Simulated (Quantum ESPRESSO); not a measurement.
# Band extrema and thermoelectric coefficients of AlGaN2 ([0001] superlattice of 2 + 2 bilayers, cell built by hand), part 2 of 7

Wanted: the gap, valleys, effective masses and constant-relaxation-time transport of AlGaN2 ([0001] superlattice of 2 + 2 bilayers, cell built by hand).

Quantum ESPRESSO 7.5; DFT PBEsol, scalar-relativistic, plane waves, GBRV ultrasoft pseudopotentials.

So far, gap on the ground-state mesh (eV): step 2 (a first look on a coarse mesh) 2.73.

The structure was built from a prototype and need not be the compound's stable phase.

## (3) Relaxation

Gaps and masses hang on the geometry, which is therefore relaxed at this level first.

File relax.in:

```
&CONTROL
  calculation   = 'vc-relax'
  prefix        = 'x'
  outdir        = './tmp'
  pseudo_dir    = './pseudo'
  tprnfor       = .true.
  tstress       = .true.
  forc_conv_thr = 2.0d-05
  etot_conv_thr = 1.0d-07
  nstep         = 40
/
&SYSTEM
  ibrav       = 0
  nat         = 8
  ntyp        = 3
  ecutwfc     = 45.0
  ecutrho     = 270.0
  occupations = 'fixed'
  nbnd        = 34
/
&ELECTRONS
  conv_thr         = 1.0d-11
  mixing_beta      = 0.7
  electron_maxstep = 100
/
&IONS
/
&CELL
  press_conv_thr = 0.1
/
ATOMIC_SPECIES
 Ga     69.7230  Ga.upf
 Al     26.9815  Al.upf
 N      14.0070  N.upf
CELL_PARAMETERS angstrom
     3.150000000    0.000000000    0.000000000
    -1.575000000    2.727980000    0.000000000
     0.000000000    0.000000000   10.206000000
ATOMIC_POSITIONS crystal
 Ga     0.333333000   0.666667000   0.000000000
 Ga     0.666667000   0.333333000   0.250000000
 Al     0.333333000   0.666667000   0.500000000
 Al     0.666667000   0.333333000   0.750000000
 N      0.333333000   0.666667000   0.187500000
 N      0.666667000   0.333333000   0.437500000
 N      0.333333000   0.666667000   0.687500000
 N      0.666667000   0.333333000   0.937500000
K_POINTS automatic
 9 9 2 0 0 0
```

On the command line:

```bash
$ OMP_NUM_THREADS=1 mpirun -n 4 pw.x -nk 4 -in relax.in > relax.out
```

Log:

```text
[banner, memory and clock lines left out]
Program PWSCF v.7.5

     Message from routine setup:
     using ibrav=0 with symmetry is DISCOURAGED, use correct ibrav instead

     G-vector sticks info

     bravais-lattice index     =            0
     lattice parameter (alat)  =       5.9526  a.u.
     unit-cell volume          =     591.8394 (a.u.)^3
     number of atoms/cell      =            8
     number of atomic types    =            3
     number of electrons       =        64.00
     number of Kohn-Sham states=           34
     kinetic-energy cutoff     =      45.0000  Ry
     charge density cutoff     =     270.0000  Ry
     scf convergence threshold =      1.0E-11
     mixing beta               =       0.7000
     number of iterations used =            8  plain     mixing
     energy convergence thresh.=      1.0E-07
     force convergence thresh. =      2.0E-05
     press convergence thresh. =      1.0E-01
     Exchange-correlation= SLA  PW   PSX  PSC
                           (   1   4  10   8   0   0   0)
     nstep                     =           40

     celldm(1)=   5.952637  celldm(2)=   0.000000  celldm(3)=   0.000000
     celldm(4)=   0.000000  celldm(5)=   0.000000  celldm(6)=   0.000000

     crystal axes: (cart. coord. in units of alat)
               a(1) = (   1.000000   0.000000   0.000000 )
               a(2) = (  -0.500000   0.866025   0.000000 )
               a(3) = (   0.000000   0.000000   3.240000 )

     reciprocal axes: (cart. coord. in units 2 pi/alat)
               b(1) = (  1.000000  0.577350 -0.000000 )
               b(2) = (  0.000000  1.154701  0.000000 )
               b(3) = (  0.000000 -0.000000  0.308642 )

     PseudoPot. # 1 for Ga read from file:
     ./pseudo/Ga.upf
     Pseudo is Ultrasoft + core correction, Zval = 19.0
     Using radial grid of  871 points,  6 beta functions with:
                l(1) =   0
                l(2) =   0
                l(3) =   1
                l(4) =   1
                l(5) =   2
                l(6) =   2
     Q(r) pseudized with  8 coefficients,  rinner =    1.250   1.250   1.250
                                                       1.250   1.250

     PseudoPot. # 2 for Al read from file:
     ./pseudo/Al.upf
     Pseudo is Ultrasoft + core correction, Zval =  3.0
     Using radial grid of  893 points,  3 beta functions with:
                l(1) =   0
                l(2) =   1
                l(3) =   2
     Q(r) pseudized with  8 coefficients,  rinner =    0.900   0.900   0.900
                                                       0.900   0.900

     PseudoPot. # 3 for N  read from file:
     ./pseudo/N.upf
     Pseudo is Ultrasoft + core correction, Zval =  5.0
     Using radial grid of  729 points,  4 beta functions with:
                l(1) =   0
                l(2) =   0
                l(3) =   1
                l(4) =   1
     Q(r) pseudized with  8 coefficients,  rinner =    0.900   0.900   0.900

     atomic species   valence    mass     pseudopotential
     Ga               19.00    69.72300     Ga( 1.00)
     Al                3.00    26.98150     Al( 1.00)
     N                 5.00    14.00700     N ( 1.00)

      6 Sym. Ops. (no inversion) found

   Cartesian axes

     site n.     atom                  positions (alat units)
         1        Ga     tau(   1) = (  -0.0000005   0.5773506   0.0000000  )
         2        Ga     tau(   2) = (   0.5000005   0.2886748   0.8100000  )
         3        Al     tau(   3) = (  -0.0000005   0.5773506   1.6200000  )
         4        Al     tau(   4) = (   0.5000005   0.2886748   2.4300000  )
         5        N      tau(   5) = (  -0.0000005   0.5773506   0.6075000  )
         6        N      tau(   6) = (   0.5000005   0.2886748   1.4175000  )
         7        N      tau(   7) = (  -0.0000005   0.5773506   2.2275000  )
         8        N      tau(   8) = (   0.5000005   0.2886748   3.0375000  )

     number of k points=    24
                       cart. coord. in units 2pi/alat
        k(    1) = (   0.0000000   0.0000000   0.0000000), wk =   0.0123457
        k(    2) = (   0.0000000   0.0000000  -0.1543210), wk =   0.0123457
        k(    3) = (   0.0000000   0.1283001   0.0000000), wk =   0.0740741
        k(    4) = (   0.0000000   0.1283001  -0.1543210), wk =   0.0740741
        k(    5) = (   0.0000000   0.2566001   0.0000000), wk =   0.0740741
        k(    6) = (   0.0000000   0.2566001  -0.1543210), wk =   0.0740741
        k(    7) = (   0.0000000   0.3849002   0.0000000), wk =   0.0740741
        k(    8) = (   0.0000000   0.3849002  -0.1543210), wk =   0.0740741
        k(    9) = (   0.0000000   0.5132002   0.0000000), wk =   0.0740741
        k(   10) = (   0.0000000   0.5132002  -0.1543210), wk =   0.0740741
        k(   11) = (   0.1111111   0.1924501   0.0000000), wk =   0.0740741
        k(   12) = (   0.1111111   0.1924501  -0.1543210), wk =   0.0740741
        k(   13) = (   0.1111111   0.3207502   0.0000000), wk =   0.1481481
        k(   14) = (   0.1111111   0.3207502  -0.1543210), wk =   0.1481481
        k(   15) = (   0.1111111   0.4490502   0.0000000), wk =   0.1481481
        k(   16) = (   0.1111111   0.4490502  -0.1543210), wk =   0.1481481
[...]
Dense  grid:    44429 G-vectors     FFT dimensions: (  32,  32, 108)

     Smooth grid:    24125 G-vectors     FFT dimensions: (  25,  25,  90)

     Initial potential from superposition of free atoms

     starting charge      61.9953, renormalised to      64.0000
     Starting wfcs are   48 randomized atomic wfcs

     per-process dynamical memory:    52.2 Mb

     Self-consistent Calculation

     iteration #  1     ecut=    45.00 Ry     beta= 0.70
     Davidson diagonalization with overlap
     ethr =  1.00E-02,  avg # of iterations =  2.4

     total energy              =    -920.92249691 Ry
     estimated scf accuracy    <       6.28529713 Ry

     iteration #  2     ecut=    45.00 Ry     beta= 0.70
     Davidson diagonalization with overlap
     ethr =  9.82E-03,  avg # of iterations =  4.2

     total energy              =    -921.56193573 Ry
     estimated scf accuracy    <      10.70554596 Ry

     iteration #  3     ecut=    45.00 Ry     beta= 0.70
     Davidson diagonalization with overlap
     ethr =  9.82E-03,  avg # of iterations =  4.7

     total energy              =    -921.89095614 Ry
     estimated scf accuracy    <      26.57630389 Ry

     iteration #  4     ecut=    45.00 Ry     beta= 0.70
     Davidson diagonalization with overlap
     ethr =  9.82E-03,  avg # of iterations =  3.0

     total energy              =    -923.96418246 Ry
[...]
Ga               19.00    69.72300     Ga( 1.00)
     Al                3.00    26.98150     Al( 1.00)
     N                 5.00    14.00700     N ( 1.00)

      6 Sym. Ops. (no inversion) found

   Cartesian axes

     site n.     atom                  positions (alat units)
         1        Ga     tau(   1) = (  -0.0000005   0.5768485  -0.0115562  )
         2        Ga     tau(   2) = (   0.4995657   0.2884238   0.8163041  )
         3        Al     tau(   3) = (  -0.0000005   0.5768485   1.6228714  )
         4        Al     tau(   4) = (   0.4995657   0.2884238   2.4109296  )
         5        N      tau(   5) = (  -0.0000005   0.5768485   0.6097411  )
         6        N      tau(   6) = (   0.4995657   0.2884238   1.4395732  )
         7        N      tau(   7) = (  -0.0000005   0.5768485   2.2253811  )
         8        N      tau(   8) = (   0.4995657   0.2884238   3.0135102  )

     number of k points=    24
                       cart. coord. in units 2pi/alat
[...]
k(   17) = (   0.1112078   0.5778528   0.0000000), wk =   0.0740741
        k(   18) = (   0.1112078   0.5778528  -0.1546168), wk =   0.0740741
        k(   19) = (   0.2224156   0.3852352   0.0000000), wk =   0.0740741
        k(   20) = (   0.2224156   0.3852352  -0.1546168), wk =   0.0740741
        k(   21) = (   0.2224156   0.5136469   0.0000000), wk =   0.1481481
        k(   22) = (   0.2224156   0.5136469  -0.1546168), wk =   0.1481481
        k(   23) = (   0.3336234   0.5778528   0.0000000), wk =   0.0246914
        k(   24) = (   0.3336234   0.5778528  -0.1546168), wk =   0.0246914

     Dense  grid:    44261 G-vectors     FFT dimensions: (  32,  32, 108)

     Smooth grid:    24011 G-vectors     FFT dimensions: (  25,  25,  90)

     Initial potential from superposition of free atoms

     starting charge      61.9953, renormalised to      64.0000
     Starting wfcs are   48 randomized atomic wfcs

     per-process dynamical memory:    72.5 Mb

     Self-consistent Calculation

[...]
total energy              =    -924.27848499 Ry
[...]
iteration # 13     ecut=    45.00 Ry     beta= 0.70
     Davidson diagonalization with overlap
     ethr =  1.18E-09,  avg # of iterations =  2.9

     total energy              =    -924.27848514 Ry
     estimated scf accuracy    <       0.00000008 Ry

     iteration # 14     ecut=    45.00 Ry     beta= 0.70
     Davidson diagonalization with overlap
     ethr =  1.23E-10,  avg # of iterations =  2.3

     total energy              =    -924.27848515 Ry
     estimated scf accuracy    <          5.9E-09 Ry

     iteration # 15     ecut=    45.00 Ry     beta= 0.70
     Davidson diagonalization with overlap
     ethr =  9.26E-12,  avg # of iterations =  3.8

     total energy              =    -924.27848515 Ry
     estimated scf accuracy    <          9.2E-10 Ry

     iteration # 16     ecut=    45.00 Ry     beta= 0.70
     Davidson diagonalization with overlap
     ethr =  1.44E-12,  avg # of iterations =  3.0

     total energy              =    -924.27848515 Ry
     estimated scf accuracy    <          8.8E-11 Ry

     iteration # 17     ecut=    45.00 Ry     beta= 0.70
     Davidson diagonalization with overlap
     ethr =  1.38E-13,  avg # of iterations =  4.2

     total energy              =    -924.27848515 Ry
     estimated scf accuracy    <          3.4E-11 Ry

     iteration # 18     ecut=    45.00 Ry     beta= 0.70
     Davidson diagonalization with overlap
     ethr =  1.00E-13,  avg # of iterations =  2.0

     total energy              =    -924.27848515 Ry
     estimated scf accuracy    <          2.6E-12 Ry

     iteration # 19     ecut=    45.00 Ry     beta= 0.70
     Davidson diagonalization with overlap
     ethr =  1.00E-13,  avg # of iterations =  1.0

     total energy              =    -924.27848515 Ry
     estimated scf accuracy    <          2.1E-13 Ry

     iteration # 20     ecut=    45.00 Ry     beta= 0.70
     Davidson diagonalization with overlap
     ethr =  1.00E-13,  avg # of iterations =  1.0

     End of self-consistent calculation

[...]
k =-0.0000 0.0000-0.1546 (  3042 PWs)   bands (ev):

[...]
k = 0.0000 0.5136 0.0000 (  3013 PWs)   bands (ev):

[...]
k = 0.0000 0.5136-0.1546 (  3002 PWs)   bands (ev):

[...]
k = 0.1112 0.1926 0.0000 (  3035 PWs)   bands (ev):

[...]
k = 0.1112 0.1926-0.1546 (  3022 PWs)   bands (ev):

[...]
k = 0.1112 0.3210 0.0000 (  3017 PWs)   bands (ev):

[...]
k = 0.1112 0.3210-0.1546 (  3008 PWs)   bands (ev):

[...]
k = 0.1112 0.4494 0.0000 (  3009 PWs)   bands (ev):

[...]
k = 0.1112 0.4494-0.1546 (  2994 PWs)   bands (ev):

[...]
k = 0.1112 0.5779 0.0000 (  2978 PWs)   bands (ev):

[...]
14.0883  14.1052

          k = 0.1112 0.5779-0.1546 (  3010 PWs)   bands (ev):

[...]
13.6281  14.2414

          k = 0.2224 0.3852 0.0000 (  3002 PWs)   bands (ev):

[...]
14.8395  14.9592

          k = 0.2224 0.3852-0.1546 (  2996 PWs)   bands (ev):

[...]
14.8946  14.9696

          k = 0.2224 0.5136 0.0000 (  2992 PWs)   bands (ev):

[...]
14.2408  14.9997

          k = 0.2224 0.5136-0.1546 (  2990 PWs)   bands (ev):

[...]
14.3803  14.8439

          k = 0.3336 0.5779 0.0000 (  2964 PWs)   bands (ev):

   -83.2557 -83.2512 -83.2511 -83.1493 -83.1470 -83.1469  -5.6992  -5.4119
    -4.7215  -4.0623  -3.9605  -3.9036  -3.8971  -3.8495  -3.8160  -3.7751
    -3.7635  -3.2021  -2.0940  -2.0389   3.1784   3.2096   3.8388   4.5722
     4.6113   4.8751   4.9031   6.2173   6.2501   6.3719   7.8212   7.8252
    13.8923  15.7657

          k = 0.3336 0.5779-0.1546 (  2958 PWs)   bands (ev):

   -83.2557 -83.2512 -83.2511 -83.1492 -83.1470 -83.1469  -5.6991  -5.4116
    -4.7222  -4.0623  -3.9725  -3.9036  -3.8724  -3.8495  -3.8157  -3.7885
    -3.7635  -3.2022  -2.0944  -2.0385   3.2844   3.3183   4.0536   4.1934
     4.2676   4.2929   5.7891   5.9257   6.9745   7.0572   7.1643   7.2297
    14.5176  14.9186

     highest occupied, lowest unoccupied level (ev):     9.1397   11.8566

!    total energy              =    -924.27848515 Ry
     estimated scf accuracy    <          3.3E-14 Ry

     The total energy is the sum of the following terms:
     one-electron contribution =   -1054.16637494 Ry
     hartree contribution      =     560.85984954 Ry
     xc contribution           =    -126.53441279 Ry
     ewald contribution        =    -304.43754697 Ry

     convergence has been achieved in  20 iterations

     Forces acting on atoms (cartesian axes, Ry/au):

     atom    1 type  1   force =     0.00000000   -0.00000000    0.00000859
     atom    2 type  1   force =    -0.00000000    0.00000000   -0.00000358
     atom    3 type  2   force =    -0.00000000    0.00000000   -0.00000117
     atom    4 type  2   force =    -0.00000000    0.00000000   -0.00001425
     atom    5 type  3   force =     0.00000000   -0.00000000    0.00001260
     atom    6 type  3   force =     0.00000000   -0.00000000    0.00000743
     atom    7 type  3   force =    -0.00000000    0.00000000   -0.00000842
     atom    8 type  3   force =    -0.00000000    0.00000000   -0.00000121

     Total force =     0.000024     Total SCF correction =     0.000001

     Computing stress (Cartesian axis) and pressure

          total   stress  (Ry/bohr**3)                   (kbar)     P=       -0.04
  -0.00000020  -0.00000000  -0.00000000           -0.03       -0.00       -0.00
  -0.00000000  -0.00000020  -0.00000000           -0.00       -0.03       -0.00
   0.00000000   0.00000000  -0.00000040            0.00        0.00       -0.06

     XML data file, charge density, pseudopotentials, collected wavefunctions
```

Run time: 3 min. Hardware: 4 MPI ranks of Arm Neoverse V1, shared host; peak memory 0.12 GiB.

Relaxation path:

```
step  energy less that of the first step (eV)  largest force (eV/Å)  volume (Å³)
   1                                   0.0000                1.1711        87.70
   2                                  -0.0343                0.5308        87.53
   3                                  -0.0586                0.3332        87.37
   4                                  -0.0707                0.2418        87.35
   5                                  -0.0735                0.0724        87.37
   6                                  -0.0737                0.0203        87.38
   7                                  -0.0738                0.0100        87.38
   8                                  -0.0738                0.0069        87.38
   9                                  -0.0738                0.0028        87.38
  10                                  -0.0738                0.0005        87.38
  11                                  -0.0738                0.0004        87.38
  12                                  -0.0726                0.0004        87.38
```

```
conventional cell, symmetrised  before   after  change
                         a (Å)   3.150   3.147  -0.1 %
                         b (Å)   3.150   3.147  -0.1 %
                         c (Å)  10.206  10.186  -0.2 %
              volume (Å³/atom)   10.96   10.92  -0.4 %
```

The atoms that moved most (Å, as changes of fractional coordinates times the final cell):

```
atom     dx     dy      dz  length
  N6  0.000  0.000   0.078   0.078
  N8  0.000  0.000  -0.057   0.057
 Al4  0.000  0.000  -0.045   0.045
 Ga1  0.000  0.000  -0.036   0.036
 Ga2  0.000  0.000   0.025   0.025
 Al3  0.000  0.000   0.019   0.019
  N5  0.000  0.000   0.011   0.011
  N7  0.000  0.000   0.007   0.007
```

The relaxed structure:

```cif
data_structure
_symmetry_space_group_name_H-M 'P 1'
_symmetry_Int_Tables_number 1
_cell_length_a 3.1473
_cell_length_b 3.1473
_cell_length_c 10.1865
_cell_angle_alpha 90.000
_cell_angle_beta 90.000
_cell_angle_gamma 120.000
_cell_volume 87.38
loop_
_atom_site_label
_atom_site_type_symbol
_atom_site_fract_x
_atom_site_fract_y
_atom_site_fract_z
_atom_site_occupancy
Ga1 Ga 0.33333 0.66667 0.99643 1
Ga2 Ga 0.66667 0.33333 0.25243 1
Al3 Al 0.33333 0.66667 0.50185 1
Al4 Al 0.66667 0.33333 0.74554 1
N5 N 0.33333 0.66667 0.18855 1
N6 N 0.66667 0.33333 0.44516 1
N7 N 0.33333 0.66667 0.68816 1
N8 N 0.66667 0.33333 0.93188 1
```

This step gave:

```
free energy                  : -12575.4494 eV
energy per atom              : -1571.9312 eV
volume per atom              : 10.92 Å³
pressure                     : -0.004 GPa
gap on the ground-state mesh : 2.717 eV
```

The relaxation ends with a largest force of 3.7e-4 eV/Å.

[end of part 2 of 7]

[Launcher and loader lines and one remark on files are left out of these logs.]

[Logs are printed without paths, hosts, clocks, repeated set-up lines and the standing remarks that a program may print on its own settings, such as how far it seeks lower states.]

[Hosts, paths, dates, database ids (printed as entryN), source tags and the programs' standing remarks are cut or masked in the printed files.]
